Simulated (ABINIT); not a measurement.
# GeH2 (P-3m1): zone-centre phonons, part 3 of 4

Aim: the zone-centre modes of GeH2 (P-3m1).

ABINIT 10.8.3; DFT LDA, scalar-relativistic, plane waves, HGH norm-conserving pseudopotentials.

So far. Step 5 (Relaxing the cell and atoms): The volume changes by -5.4 % in this run and stands -50.6 % from the first cell. Step 6 (Ground state): The cell stands at -0.71 GPa: the relaxation ran with a smoothed and higher cutoff, and the difference is a stress of the finite basis. The relaxed cell has a = 3.248, c = 2.815 Å (conventional setting).

The structure was built from a prototype and need not be the compound's stable phase.

## Step 7: Linear response at Γ

At q = 0 one unit cell holds all displacements. The response is solved for single atoms along the cell's directions, and symmetry skips those that follow from others. The crystal is treated as a metal, which screens a static field, so no field response is asked.

Contents of dfpt_gamma.abi:

```

# common to the responses
getwfk_filepath "gso_WFK"
kptopt 2
nqpt 1
qpt 0.0 0.0 0.0
asr 0
chneut 0

# displacements
rfphon 1
rfatpol 1 3
rfdir 1 1 1
tolvrs 1.0d-10
prtwf 0

# basis, mesh and filling
ecut 35.0
ixc 7
ngkpt 9 9 8
nshiftk 1
shiftk 0.0 0.0 0.0
istwfk *1
occopt 6
tsmear 0.01
nband 8
nstep 100
diemac 1000000.0
prtebands 0
prtgsr 0

# cell and atoms
acell 3*1.0 Angstrom
rprim 
    3.248041898 0.0 0.0
    -1.624020949 2.812886796 0.0
    0.0 0.0 2.815448619
ntypat 2
znucl 32 1
natom 3
typat 1 2 2
xred 
    0.0 0.0 0.0
    1/3 2/3 0.2179208027
    2/3 1/3 0.7820791973
pp_dirpath "./pseudo"
pseudos "Ge.hgh, H.hgh"
```

Command:

```
$ OMP_NUM_THREADS=1 mpirun -n 4 abinit dfpt_gamma.abi > dfpt_gamma.log
```

Numbers of over 12 decimals in the logs are rounded to 6 here.

dfpt_gamma.abo, the main output file:

```text
[banners, grids, parts of the stress and lines that vanish by symmetry left out]
- input  file    -> dfpt_gamma.abi
- output file    -> dfpt_gamma.abo
- root for input  files -> dfpt_gammai
- root for output files -> dfpt_gammao

 Symmetries : space group P-3 m 1 (#164); Bravais hP (primitive hexag.)
================================================================================
 Values of the parameters that define the memory need of the present run (RF).
     intxc =       0      iscf =       7    lmnmax =       6     lnmax =       6
     mgfft =      36  mpssoang =       3    mqgrid =    3001     natom =       3
  nloc_mem =       1    nspden =       1   nspinor =       1    nsppol =       1
      nsym =      12    n1xccc =       0    ntypat =       2    occopt =       6
   xclevel =       1
-    mband =           8        mffmem =           1         mkmem =          82
-   mkqmem =          82        mk1mem =          82           mpw =        1737
      nfft =       38880          nkpt =         325
- my_mband =           8
================================================================================
================================================================================

--------------------------------------------------------------------------------
------------- Echo of variables that govern the present computation ------------
--------------------------------------------------------------------------------
-
- outvars: echo of selected default values
-   iomode0 =  0 , fftalg0 =312 , wfoptalg0 =  0
-
- outvars: echo of global parameters not present in the input file
-  max_nthreads =    1
-
 -outvars: echo values of preprocessed input variables
 [... echo left out ...]
================================================================================

 chkinp: Checking input parameters for consistency.

[...]
== DATASET  1 ==================================================================
-   mpi_nproc: 4, omp_nthreads: 1 (-1 if OMP is not activated)

--- !DatasetInfo
iteration_state: {dtset: 1, }
dimensions: {natom: 3, nkpt: 325, mband: 8, nsppol: 1, nspinor: 1, nspden: 1, mpw: 1737, }
cutoff_energies: {ecut:  35.0, pawecutdg:  -1.0, }
electrons: {nelect:   6.00000000E+00, charge:   0.00000000E+00, occopt:   6.00000000E+00, tsmear:   1.00000000E-02, }
meta: {optdriver: 1, rfphon: 1, }
...

 mkfilename: getwfk from: gso_WFK

 Exchange-correlation functional for the present dataset will be:
  LDA: Perdew-Wang 92 LSD fit to Ceperley-Alder data - ixc=7
 Citation for XC functional:
  J.P.Perdew and Y.Wang, PRB 45, 13244 (1992)

 Real(R)+Recip(G) space primitive vectors, cartesian coordinates (Bohr,Bohr^-1):
 R(1)=  6.1379096  0.0000000  0.0000000  G(1)=  0.1629219  0.0940630  0.0000000
 R(2)= -3.0689548  5.3155857  0.0000000  G(2)=  0.0000000  0.1881260  0.0000000
 R(3)=  0.0000000  0.0000000  5.3204268  G(3)=  0.0000000  0.0000000  0.1879548
 Unit cell volume ucvol=  1.7358735E+02 bohr^3
 Angles (23,13,12)=  9.00000000E+01  9.00000000E+01  1.20000000E+02 degrees
 setup1 : take into account q-point for computing boxcut.

 getcut: wavevector=  0.0000  0.0000  0.0000  ngfft=  36  36  30
         ecut(hartree)=     35.000   => boxcut(ratio)=   2.11727

--- Pseudopotential description ------------------------------------------------
- pspini: atom type   1  psp file is ./pseudo/Ge.hgh

- pspini: atom type   2  psp file is ./pseudo/H.hgh

   4.39566699E+01                                ecore*ucvol(ha*bohr**3)
--------------------------------------------------------------------------------

 ==>  initialize data related to q vector <==

 The list of irreducible perturbations for this q vector is:
    1)    idir= 1    ipert=   1
    2)    idir= 3    ipert=   1
    3)    idir= 1    ipert=   2
    4)    idir= 3    ipert=   2

[...]
The perturbation idir=   2  ipert=   1 is
 symmetric of a previously calculated perturbation.
 So, its SCF calculation is not needed.

 The perturbation idir=   2  ipert=   2 is
 symmetric of a previously calculated perturbation.
 So, its SCF calculation is not needed.

 The perturbation idir=   1  ipert=   3 is
 symmetric of a previously calculated perturbation.
 So, its SCF calculation is not needed.

 The perturbation idir=   2  ipert=   3 is
 symmetric of a previously calculated perturbation.
 So, its SCF calculation is not needed.

 The perturbation idir=   3  ipert=   3 is
 symmetric of a previously calculated perturbation.
 So, its SCF calculation is not needed.

--------------------------------------------------------------------------------
 Perturbation wavevector (in red.coord.)   0.000000  0.000000  0.000000
 Perturbation : displacement of atom   1   along direction   1
 Found     2 symmetries that leave the perturbation invariant.

[...]
dfpt_looppert : total number of electrons, from k and k+q
  fully or partially occupied states are    6.000000E+00 and    6.000000E+00.
 Initialisation of the first-order wave-functions :
  ireadwf=   0

--- !BeginCycle
iteration_state: {dtset: 1, }
solver: {iscf: 7, nstep: 100, nline: 4, wfoptalg: 0, }
tolerances: {tolvrs: 1.00E-10, }
...

     iter   2DEtotal(Ha)        deltaE(Ha) residm    vres2
-ETOT  1   2.018994     -5.892E+01 4.318E-01 1.112E+04
 ETOT  2 -0.790371     -2.809E+00 1.167E-02 4.271E+01
 ETOT  3 -0.796699     -6.328E-03 1.969E-04 8.072E-01
 ETOT  4 -0.796828     -1.288E-04 4.222E-06 5.778E-03
 ETOT  5 -0.796829     -8.883E-07 4.885E-08 8.401E-06
[...]
At SCF step    8       vres2   =  7.66E-13 < tolvrs=  1.00E-10 =>converged.
[...]
Mean square residual over all n,k,spin=   15.810E-16; max=  13.183E-13

 Thirteen components of 2nd-order total energy (hartree) are
 1,2,3: 0th-order hamiltonian combined with 1st-order wavefunctions
     kin0=   6.33523409E+01 eigvalue=   8.13945138E-01  local=  -3.08078216E+01
 4,5,6: 1st-order hamiltonian combined with 1st and 0th-order wfs
 loc psp =  -5.98897819E+00  Hartree=   7.34283964E+00     xc=  -5.45421902E+00
 note that "loc psp" includes a xc core correction that could be resolved
 7,8,9: eventually, occupation + non-local contributions
    edocc=   6.53699303E+00     enl0=   1.99541615E+01   enl1=  -1.17487501E+02
 1-9 gives the relaxation energy (to be shifted if some occ is /=2.0)
   erelax=  -6.17382395E+01
 10,11,12 Non-relaxation  contributions : frozen-wavefunctions and Ewald
 fr.local=  -6.84861019E+00 fr.nonlo=   5.61843850E+01  Ewald=   1.16056360E+01
 13,14 Frozen wf xc core corrections (1) and (2)
 frxc 1  =   0.00000000E+00  frxc 2 =   0.00000000E+00
 Resulting in :
 2DEtotal=   -0.7968287844E+00 Ha. Also 2DEtotal=   -0.216828158243E+02 eV
    (2DErelax=   -6.1738239547E+01 Ha. 2DEnonrelax=    6.0941410763E+01 Ha)
    (  non-var. 2DEtotal :   -7.9682877813E-01 Ha)

[...]
Perturbation wavevector (in red.coord.)   0.000000  0.000000  0.000000
 Perturbation : displacement of atom   1   along direction   3
 Found     6 symmetries that leave the perturbation invariant.

[...]
dfpt_looppert : total number of electrons, from k and k+q
  fully or partially occupied states are    6.000000E+00 and    6.000000E+00.
 Initialisation of the first-order wave-functions :
  ireadwf=   0

--- !BeginCycle
iteration_state: {dtset: 1, }
solver: {iscf: 7, nstep: 100, nline: 4, wfoptalg: 0, }
tolerances: {tolvrs: 1.00E-10, }
...

     iter   2DEtotal(Ha)        deltaE(Ha) residm    vres2
-ETOT  1   2.073864     -4.096E+01 3.423E-01 5.837E+03
[...]
At SCF step    8       vres2   =  1.82E-11 < tolvrs=  1.00E-10 =>converged.
[...]
Mean square residual over all n,k,spin=   87.116E-17; max=  96.141E-15

 Thirteen components of 2nd-order total energy (hartree) are
 1,2,3: 0th-order hamiltonian combined with 1st-order wavefunctions
     kin0=   4.71333887E+01 eigvalue=   4.04652009E-01  local=  -2.27513694E+01
 4,5,6: 1st-order hamiltonian combined with 1st and 0th-order wfs
 loc psp =   2.53166316E+00  Hartree=   3.44769717E+00     xc=  -3.21051822E+00
 note that "loc psp" includes a xc core correction that could be resolved
 7,8,9: eventually, occupation + non-local contributions
    edocc=   2.32867564E+00     enl0=   1.51187774E+01   enl1=  -8.74742699E+01
 1-9 gives the relaxation energy (to be shifted if some occ is /=2.0)
   erelax=  -4.24713035E+01
 10,11,12 Non-relaxation  contributions : frozen-wavefunctions and Ewald
 fr.local=  -5.29289471E-01 fr.nonlo=   4.46050771E+01  Ewald=  -1.04656349E+00
 13,14 Frozen wf xc core corrections (1) and (2)
 frxc 1  =   0.00000000E+00  frxc 2 =   0.00000000E+00
 Resulting in :
 2DEtotal=    0.5579205741E+00 Ha. Also 2DEtotal=    0.151817922371E+02 eV
    (2DErelax=   -4.2471303517E+01 Ha. 2DEnonrelax=    4.3029224091E+01 Ha)
    (  non-var. 2DEtotal :    5.5792070094E-01 Ha)

[...]
Perturbation wavevector (in red.coord.)   0.000000  0.000000  0.000000
 Perturbation : displacement of atom   2   along direction   1
 The set of symmetries contains only one element for this perturbation.

[...]
dfpt_looppert : total number of electrons, from k and k+q
  fully or partially occupied states are    6.000000E+00 and    6.000000E+00.
 Initialisation of the first-order wave-functions :
  ireadwf=   0

--- !BeginCycle
iteration_state: {dtset: 1, }
solver: {iscf: 7, nstep: 100, nline: 4, wfoptalg: 0, }
tolerances: {tolvrs: 1.00E-10, }
...

     iter   2DEtotal(Ha)        deltaE(Ha) residm    vres2
-ETOT  1   2.109865     -3.787E+01 4.098E-01 6.737E+03
[...]
At SCF step    8       vres2   =  1.87E-12 < tolvrs=  1.00E-10 =>converged.
[...]
Mean square residual over all n,k,spin=   16.143E-17; max=  77.399E-15

 Thirteen components of 2nd-order total energy (hartree) are
 1,2,3: 0th-order hamiltonian combined with 1st-order wavefunctions
     kin0=   4.00975162E+01 eigvalue=  -1.06037143E-01  local=  -8.45717096E+00
 4,5,6: 1st-order hamiltonian combined with 1st and 0th-order wfs
 loc psp =  -7.92674058E+01  Hartree=   7.79230783E+00     xc=  -4.74491739E+00
 note that "loc psp" includes a xc core correction that could be resolved
 7,8,9: eventually, occupation + non-local contributions
    edocc=   4.80291519E+00     enl0=   2.49089120E-01   enl1=   0.00000000E+00
 1-9 gives the relaxation energy (to be shifted if some occ is /=2.0)
   erelax=  -3.96337029E+01
 10,11,12 Non-relaxation  contributions : frozen-wavefunctions and Ewald
 fr.local=   3.32984270E+01 fr.nonlo=   0.00000000E+00  Ewald=   6.68165339E+00
 13,14 Frozen wf xc core corrections (1) and (2)
 frxc 1  =   0.00000000E+00  frxc 2 =   0.00000000E+00
 Resulting in :
 2DEtotal=    0.3463775649E+00 Ha. Also 2DEtotal=    0.942541370573E+01 eV
    (2DErelax=   -3.9633702861E+01 Ha. 2DEnonrelax=    3.9980080425E+01 Ha)
    (  non-var. 2DEtotal :    3.4637754562E-01 Ha)

[...]
Perturbation wavevector (in red.coord.)   0.000000  0.000000  0.000000
 Perturbation : displacement of atom   2   along direction   3
 Found     6 symmetries that leave the perturbation invariant.

--------------------------------------------------------------------------------

--------------------------------------------------------------------------------

 dfpt_looppert : total number of electrons, from k and k+q
  fully or partially occupied states are    6.000000E+00 and    6.000000E+00.
 Initialisation of the first-order wave-functions :
  ireadwf=   0

--- !BeginCycle
iteration_state: {dtset: 1, }
solver: {iscf: 7, nstep: 100, nline: 4, wfoptalg: 0, }
tolerances: {tolvrs: 1.00E-10, }
...

     iter   2DEtotal(Ha)        deltaE(Ha) residm    vres2
-ETOT  1   1.123876     -2.792E+01 1.968E-01 2.560E+03
[...]
ETOT  8  0.540263     -1.481E-11 5.073E-13 1.236E-09
 ETOT  9  0.540263     -4.015E-13 4.435E-15 9.899E-12

 At SCF step    9       vres2   =  9.90E-12 < tolvrs=  1.00E-10 =>converged.
[...]
Mean square residual over all n,k,spin=   93.093E-18; max=  44.352E-16

 Thirteen components of 2nd-order total energy (hartree) are
 1,2,3: 0th-order hamiltonian combined with 1st-order wavefunctions
     kin0=   2.96493820E+01 eigvalue=  -8.35046437E-02  local=  -5.95007474E+00
 4,5,6: 1st-order hamiltonian combined with 1st and 0th-order wfs
 loc psp =  -5.70019970E+01  Hartree=   4.88889453E+00     xc=  -3.33431810E+00
 note that "loc psp" includes a xc core correction that could be resolved
 7,8,9: eventually, occupation + non-local contributions
    edocc=   3.21816219E+00     enl0=   1.12457279E-01   enl1=   0.00000000E+00
 1-9 gives the relaxation energy (to be shifted if some occ is /=2.0)
   erelax=  -2.85009985E+01
 10,11,12 Non-relaxation  contributions : frozen-wavefunctions and Ewald
 fr.local=   2.88359972E+01 fr.nonlo=   0.00000000E+00  Ewald=   2.05264673E-01
 13,14 Frozen wf xc core corrections (1) and (2)
 frxc 1  =   0.00000000E+00  frxc 2 =   0.00000000E+00
 Resulting in :
 2DEtotal=    0.5402633262E+00 Ha. Also 2DEtotal=    0.147013140428E+02 eV
    (2DErelax=   -2.8500998537E+01 Ha. 2DEnonrelax=    2.9041261863E+01 Ha)
    (  non-var. 2DEtotal :    5.4026335595E-01 Ha)

[...]
---- first-order wavefunction calculations are completed ----

 ==> Compute Derivative Database <==

 [... matrices left out ...]
  Phonon wavevector (reduced coordinates) :  0.00000  0.00000  0.00000
 Phonon energies in Hartree :
  -2.432179E-03 -2.432179E-03 -7.872139E-07  8.608791E-07  8.608839E-07
   2.347870E-03  3.925779E-03  3.970343E-03  3.970343E-03
 Phonon frequencies in cm-1    :
- -5.338017E+02 -5.338017E+02 -1.727735E-01  1.889411E-01  1.889422E-01
-  5.152979E+02  8.616089E+02  8.713895E+02  8.713895E+02

== END DATASET(S) ==============================================================
================================================================================

 -outvars: echo values of variables after computation
            acell      1.8897261259E+00  1.8897261259E+00  1.8897261259E+00 Bohr
           etotal      5.4026332617E-01
            fcart      0.0000000000E+00  0.0000000000E+00  0.0000000000E+00
           strten      0.0000000000E+00  0.0000000000E+00  0.0000000000E+00
================================================================================
```

Wall time 47 s (4 MPI ranks of Arm Neoverse V1, shared host).

This step gave:

```yaml
largest_acoustic_frequency_at_the_zone_centre_before_the_sum_rule: 0.19 cm⁻¹
highest_optical_zone_centre_mode_no_lo_to_term: 871.4 cm⁻¹
lowest_optical_zone_centre_mode: -533.8 cm⁻¹
```

The acoustic modes at Γ come out as far as 0.2 cm⁻¹ from zero, where they should vanish, a small numerical error. The lowest optical mode is imaginary, 534i cm⁻¹, an instability at this level and on this k mesh.

(Part 3 of 4 ends here.)

[Host names and launcher messages were left out of these logs when they were recorded.]

[Logs are printed without paths, hosts, clocks, repeated set-up lines and the standing remarks that a program may print on its own settings, such as how far it seeks lower states.]

[Hosts, paths, dates, database ids (printed as entryN), source tags and the programs' standing remarks are cut or masked in the printed files.]
